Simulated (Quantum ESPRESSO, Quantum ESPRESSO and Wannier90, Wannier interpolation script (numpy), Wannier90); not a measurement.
# 2H FeI2 monolayer: anisotropy of the anomalous Hall effect

The moments of 2H FeI2 monolayer are set along different axes. Does the Hall vector follow them, and does its size change?

Program: Quantum ESPRESSO and Wannier90. Level of theory: PBE, plane waves, spinors with spin–orbit coupling; Wannier interpolation. Results are calculated unless marked as measured.

### 1. The starting structure

The cell holds 3 atoms: 1 Fe and 2 I. Cell: a = 3.453 Å, b = 3.453 Å, c = 16.510 Å, α = 90.0°, β = 90.0°, γ = 120.0°. own sheet built from covalent radii, 13 A of vacuum; start for a relaxation. Vacuum lies along c.

 

### 2. Coarse relaxation

The built sheet is only a guess, so atoms and in-plane cell are relaxed first, cheaply: no spin–orbit coupling and a coarse mesh. The height of the cell is held.

relax.in reads:

```
&control
  calculation = 'vc-relax', prefix = 'w', outdir = './tmp', pseudo_dir = './pseudo', forc_conv_thr = 2e-03, etot_conv_thr = 1e-5, nstep = 45
/
&system
  ibrav = 0, nat = 3, ntyp = 2
  ecutwfc = 81
  occupations = 'smearing', smearing = 'fd', degauss = 0.003675
  nspin = 2
  starting_magnetization(1) = 0.375
/
&electrons
  conv_thr = 1e-09, mixing_beta = 0.4, electron_maxstep = 100
/
&ions
/
&cell
  cell_dofree = '2Dxy', press_conv_thr = 2.0
/
CELL_PARAMETERS angstrom
 3.4525400000 0.0000000000 0.0000000000
 -1.7262700000 2.9899870000 0.0000000000
 0.0000000000 0.0000000000 16.5100000000
ATOMIC_SPECIES
 Fe 1.0 Fe.upf
 I 1.0 I.upf
ATOMIC_POSITIONS crystal
 Fe 0.0000000000 0.0000000000 0.5000000000
 I 0.3333333300 0.6666666700 0.6062975600
 I 0.3333333300 0.6666666700 0.3937024400
K_POINTS automatic
 6 6 1 0 0 0
```

The run is started by

```sh
$ OMP_NUM_THREADS=1 mpirun -n 4 pw.x -nk 4 -in relax.in > relax.out
```

What it wrote:

```text
[excerpt: banner, timings and solver notes left out]
Program PWSCF v.7.5 starts
     bravais-lattice index     =            0
     lattice parameter (alat)  =       6.5244  a.u.
     unit-cell volume          =    1150.1426 (a.u.)^3
     number of atoms/cell      =            3
     number of atomic types    =            2
     number of electrons       =        30.00
     number of Kohn-Sham states=           19
[...]
Called by *egterg:
     Called by h_psi:
                                        0.00s GPU  (    1898 calls)
     General routines
     Parallel routines
=------------------------------------------------------------------------------=
   JOB DONE.
=------------------------------------------------------------------------------=
=------------------------------------------------------------------------------=
   JOB DONE.
=------------------------------------------------------------------------------=
[key lines of the parts left out:]
!    total energy              =    -302.42582717 Ry
total magnetization       =     4.00 Bohr mag/cell
the Fermi energy is     0.5650 ev
convergence has been achieved in  17 iterations
```

Wall time 4.7 min (4 MPI ranks of Arm Neoverse V1, shared host); 19 min of CPU time.

Over 10 geometries the lattice constant goes from 3.453 to 3.714 Å and the thickness between the outer atoms from 3.51 to 3.59 Å; the total force ends at 0.0057 eV/Å.

### 3. Relaxation

A finer mesh and a tighter force limit carry the relaxation on; a new start also renews the basis for the changed cell.

relax.in reads:

```
&control
  calculation = 'vc-relax', prefix = 'w', outdir = './tmp', pseudo_dir = './pseudo', forc_conv_thr = 4e-04, etot_conv_thr = 1e-5, nstep = 45
/
&system
  ibrav = 0, nat = 3, ntyp = 2
  ecutwfc = 81
  occupations = 'smearing', smearing = 'fd', degauss = 0.003675
  nspin = 2
  starting_magnetization(1) = 0.375
/
&electrons
  conv_thr = 1e-09, mixing_beta = 0.4, electron_maxstep = 100
/
&ions
/
&cell
  cell_dofree = '2Dxy', press_conv_thr = 0.5
/
CELL_PARAMETERS angstrom
 3.7136644627 0.0000000000 0.0000000000
 -1.8568322313 3.2161277658 0.0000000000
 0.0000000000 0.0000000000 16.5100000000
ATOMIC_SPECIES
 Fe 1.0 Fe.upf
 I 1.0 I.upf
ATOMIC_POSITIONS crystal
 Fe 0.0000000000 0.0000000000 0.5000000000
 I 0.3333333333 0.6666666667 0.6087906385
 I 0.3333333333 0.6666666667 0.3912093615
K_POINTS automatic
 7 7 1 0 0 0
```

What it wrote:

```text
[excerpt: banner, timings and solver notes left out]
[banner, memory and clock lines left out]
     bravais-lattice index     =            0
     lattice parameter (alat)  =       7.0178  a.u.
     unit-cell volume          =    1330.6984 (a.u.)^3
     number of atoms/cell      =            3
     number of atomic types    =            2
     number of electrons       =        30.00
[...]
0.00002124  -0.00000000   0.00000000            3.12       -0.00        0.00
  -0.00000000   0.00002124   0.00000000           -0.00        3.12        0.00
   0.00000000   0.00000000  -0.00001442            0.00        0.00       -2.12
     XML data file, charge density, pseudopotentials, collected wavefunctions
                                        0.00s GPU  (    1740 calls)
                                        0.00s GPU  (    1740 calls)
[key lines of the parts left out:]
!    total energy              =    -302.43215135 Ry
total magnetization       =     4.00 Bohr mag/cell
the Fermi energy is     0.1357 ev
convergence has been achieved in  18 iterations
```

Elapsed: 5.9 min, on 4 MPI ranks; 23 min of CPU time.

Over 10 geometries the lattice constant goes from 3.714 to 3.821 Å and the thickness between the outer atoms from 3.59 to 3.55 Å; the total force ends at 0.0014 eV/Å.

### 4. SCF on spinors, Quantum ESPRESSO

Anomalous and spin Hall currents need spin–orbit coupling here, so the states are spinors from the start. The run fixes the density and the energy scale for the windows of the Wannier step. With the coupling on, the direction of the moments lowers the symmetry and decides which components may be finite.

Starting order: parallel moments, majority spin along (0.00, 0.00, 1.00).

scf.in reads:

```
&control
  calculation = 'scf', prefix = 'w', outdir = './tmp', pseudo_dir = './pseudo'
/
&system
  ibrav = 0, nat = 3, ntyp = 2
  ecutwfc = 77
  occupations = 'smearing', smearing = 'fd', degauss = 0.003675
  nbnd = 39
  noncolin = .true., lspinorb = .true.
  starting_magnetization(1) = 0.375, angle1(1) = 0.0000, angle2(1) = 0.0000
/
&electrons
  conv_thr = 1e-09, mixing_beta = 0.4, mixing_mode = 'plain', electron_maxstep = 100
/
CELL_PARAMETERS angstrom
 3.82139210 0.00000000 0.00000000
 -1.91069605 3.30942264 0.00000000
 0.00000000 0.00000000 16.51000000
ATOMIC_SPECIES
 Fe 1.0 Fe.upf
 I 1.0 I.upf
ATOMIC_POSITIONS crystal
 Fe 0.00000000 0.00000000 0.50000000
 I 0.33333333 0.66666667 0.60765454
 I 0.33333333 0.66666667 0.39234546
K_POINTS automatic
 6 6 1 0 0 0
```

The run is started by

```sh
$ OMP_NUM_THREADS=1 mpirun -n 4 pw.x -nk 4 -in scf.in > scf.out
```

What it wrote:

```text
[excerpt: banner, timings and solver notes left out]
[banner, memory and clock lines left out]
     bravais-lattice index     =            0
     lattice parameter (alat)  =       7.2214  a.u.
     unit-cell volume          =    1409.0211 (a.u.)^3
     number of atoms/cell      =            3
     number of atomic types    =            2
     number of electrons       =        30.00
[...]
xc contribution           =     -51.53046712 Ry
     ewald contribution        =     180.09615729 Ry
     total magnetization       =    -0.00    -0.00     3.97 Bohr mag/cell
     absolute magnetization    =     4.05 Bohr mag/cell
     convergence has been achieved in  17 iterations
     XML data file, charge density, pseudopotentials, collected wavefunctions
                                        0.00s GPU  (     268 calls)
                                        0.00s GPU  (     268 calls)
[key lines of the parts left out:]
!    total energy              =    -302.43166588 Ry
the Fermi energy is     0.2016 ev
```

Elapsed: 2.7 min, on 4 MPI ranks; 11 min of CPU time.

Read from the output:

- Fermi energy: 0.2016 eV
- magnetization: 0, 0, 3.97 μB
- absolute magnetization: 4.05 μB

The run ends ferromagnetic, in the typed pattern.

### 5. States on the Wannier mesh

This interface needs every point of a uniform mesh, without symmetry, and many empty states for the outer window.

nscf.in reads:

```
&control
  calculation = 'nscf', prefix = 'w', outdir = './tmp', pseudo_dir = './pseudo', verbosity = 'low'
/
&system
  ibrav = 0, nat = 3, ntyp = 2
  ecutwfc = 77
  occupations = 'smearing', smearing = 'fd', degauss = 0.003675
  nbnd = 102
  noncolin = .true., lspinorb = .true.
  starting_magnetization(1) = 0.375, angle1(1) = 0.0000, angle2(1) = 0.0000
  nosym = .true., noinv = .true.
/
&electrons
  conv_thr = 1e-09, mixing_beta = 0.4, mixing_mode = 'plain', electron_maxstep = 100, diago_full_acc = .true.
/
CELL_PARAMETERS angstrom
 3.82139210 0.00000000 0.00000000
 -1.91069605 3.30942264 0.00000000
 0.00000000 0.00000000 16.51000000
ATOMIC_SPECIES
 Fe 1.0 Fe.upf
 I 1.0 I.upf
ATOMIC_POSITIONS crystal
 Fe 0.00000000 0.00000000 0.50000000
 I 0.33333333 0.66666667 0.60765454
 I 0.33333333 0.66666667 0.39234546
K_POINTS crystal
16
 0.0000000000 0.0000000000 0.0000000000 0.06250000
 0.0000000000 0.2500000000 0.0000000000 0.06250000
 0.0000000000 0.5000000000 0.0000000000 0.06250000
 ... (the rest of the uniform mesh)
```

The run is started by

```sh
$ OMP_NUM_THREADS=1 mpirun -n 4 pw.x -nk 4 -in nscf.in > nscf.out
```

What it wrote:

```text
[excerpt: banner, timings and solver notes left out]
[banner, memory and clock lines left out]
     bravais-lattice index     =            0
     lattice parameter (alat)  =       7.2214  a.u.
     unit-cell volume          =    1409.0211 (a.u.)^3
     number of atoms/cell      =            3
     number of atomic types    =            2
     number of electrons       =        30.00
     number of Kohn-Sham states=          102
     kinetic-energy cutoff     =      77.0000  Ry
     charge density cutoff     =     308.0000  Ry
[...]
11.5448  11.5613  11.6465  11.6889  11.7583  11.8956  11.9067  11.9924
    12.7012  12.9420  13.9504  14.0509  14.4112  14.6358  14.6524  14.8633
    14.8893  14.9148  15.0248  15.0590  15.0953  15.1083  15.2549  15.3126
    16.0076  16.1708  16.2396  16.3442  16.4547  16.6513  17.0351  17.2305
    17.2472  17.4196  17.7411  18.0320  18.2980  18.4123
     the Fermi energy is     0.2430 ev
     (compare with:     0.2016 eV, computed in scf)
     XML data file, pseudopotentials, collected wavefunctions
                                        0.00s GPU  (     289 calls)
                                        0.00s GPU  (     289 calls)
```

The job ended after 6.4 min (4 MPI ranks; 26 min of CPU time).

### 6. The interface to Wannier90

Overlaps between neighbouring points give spreads and the position operator; the spin matrices serve the spin current.

pw2wan.in reads:

```
&inputpp
  outdir = './tmp', prefix = 'w', seedname = 'w'
  write_mmn = .true., write_amn = .true., write_spn = .true., spn_formatted = .true.
/
```

The run is started by

```sh
$ OMP_NUM_THREADS=1 mpirun -n 4 pw2wannier90.x -in pw2wan.in > pw2wannier90.out
```

What it wrote:

```text
[excerpt: banner, timings and solver notes left out]
[banner, memory and clock lines left out]
     Reading nscf_save data
     ./tmp/w.save/
     IMPORTANT: XC functional enforced from input :
     Exchange-correlation= PBE
                           (   1   4   3   4   0   0   0)
     Any further DFT definition will be discarded
     Please, verify this is what you really want
     Reading collected, re-writing distributed wavefunctions
      Spin CASE ( non-collinear )
  Wannier mode is: standalone
  -----------------
  *** Reading nnkp
  -----------------
[...]
0.000000    0.000000    2.160208  2  1  1    1.000000
[... cut ...]
  *** Compute  A projections
  Number of local k points =       16
  AMN calculated
  ---------------
  *** Compute  M
  ---------------
  Number of local k points =       16
  MMN calculated
  ------------------
  *** Compute  Spin
  ------------------
  Number of local k points =       16
  SPIN calculated
  *** Orbital terms are not computed
  *** SHC terms are not computed
  ----------------
  *** Write bands
  ----------------
  *** Plot info is not printed
  *** Parity info is not printed
  ------------
  *** Stop pp
  ------------
     Internal routines:
     Internal routines:
```

It took 51 s on 4 MPI ranks; 3.4 min of CPU time.

### 7. Wannier90

The subspace is chosen for smoothness across the zone with the frozen states kept; with no localisation steps the functions are the projections of the trial orbitals on that subspace.

w.win reads:

```
num_wann = 28
num_bands = 94
exclude_bands = 1-8
dis_win_max = 17.28
dis_froz_max = 3.24
dis_num_iter = 100
dis_conv_tol = 1e-7
dis_mix_ratio = 0.8
num_iter = 0
conv_tol = 1e-6
conv_window = 4
num_print_cycles = 50
guiding_centres = true
spinors = true
spn_formatted = true
write_u_matrices = true
begin projections
f=0.000000,0.000000,0.500000:s;d
f=0.333333,0.666667,0.607655:s;p
f=0.333333,0.666667,0.392345:s;p
end projections
begin unit_cell_cart
ang
 3.82139210 0.00000000 0.00000000
 -1.91069605 3.30942264 0.00000000
 0.00000000 0.00000000 16.51000000
end unit_cell_cart
begin atoms_frac
Fe 0.00000000 0.00000000 0.50000000
I 0.33333333 0.66666667 0.60765454
I 0.33333333 0.66666667 0.39234546
end atoms_frac
mp_grid = 4 4 1
begin kpoints
 0.0000000000 0.0000000000 0.0000000000
 0.0000000000 0.2500000000 0.0000000000
 0.0000000000 0.5000000000 0.0000000000
 ... (the rest of the uniform mesh)
end kpoints
```

The run is started by

```sh
$ OMP_NUM_THREADS=1 mpirun -n 4 wannier90.x w > wannier90.out
```

What it wrote:

```text
[excerpt: banners, tables of k-points and intermediate centres left out]
                                    SYSTEM
                                    ------
                              Lattice Vectors (Ang)
                    a_1     3.821392   0.000000   0.000000
                    a_2    -1.910696   3.309423   0.000000
                    a_3     0.000000   0.000000  16.510000
                   Unit Cell Volume:     208.79539  (Ang^3)
                        Reciprocal-Space Vectors (Ang^-1)
                    b_1     1.644214   0.949287  -0.000000
[...]
 All done: wannier90 exiting
```

Numbers from this step:

```
gauge-invariant spread : 33.04 Å²
diagonal spread        : 0.4002 Å²
off-diagonal spread    : 12.34 Å²
total spread           : 45.78 Å²
```

Interpolated by postw90 (geninterp) along a path through the zone, the model misses the run's bands near the Fermi energy by 15 meV r.m.s. (73 meV at most).

(Continued in part 2 of 2.)

[Logs and program files are shortened in this print: banners, set-up blocks, solver, clock and traceback lines can be left out without a mark of their own.]

[Logs are printed without paths, hosts, clocks, repeated set-up lines and the standing remarks that a program may print on its own settings, such as how far it seeks lower states.]

[Hosts, paths, dates, database ids (printed as entryN), source tags and the programs' standing remarks are cut or masked in the printed files.]

[Where a cell is said to come from a database of computed structures, the database is the Materials Project.]

[Lattice constants of own cells that a recipe calls measured were typed without a cited source.]
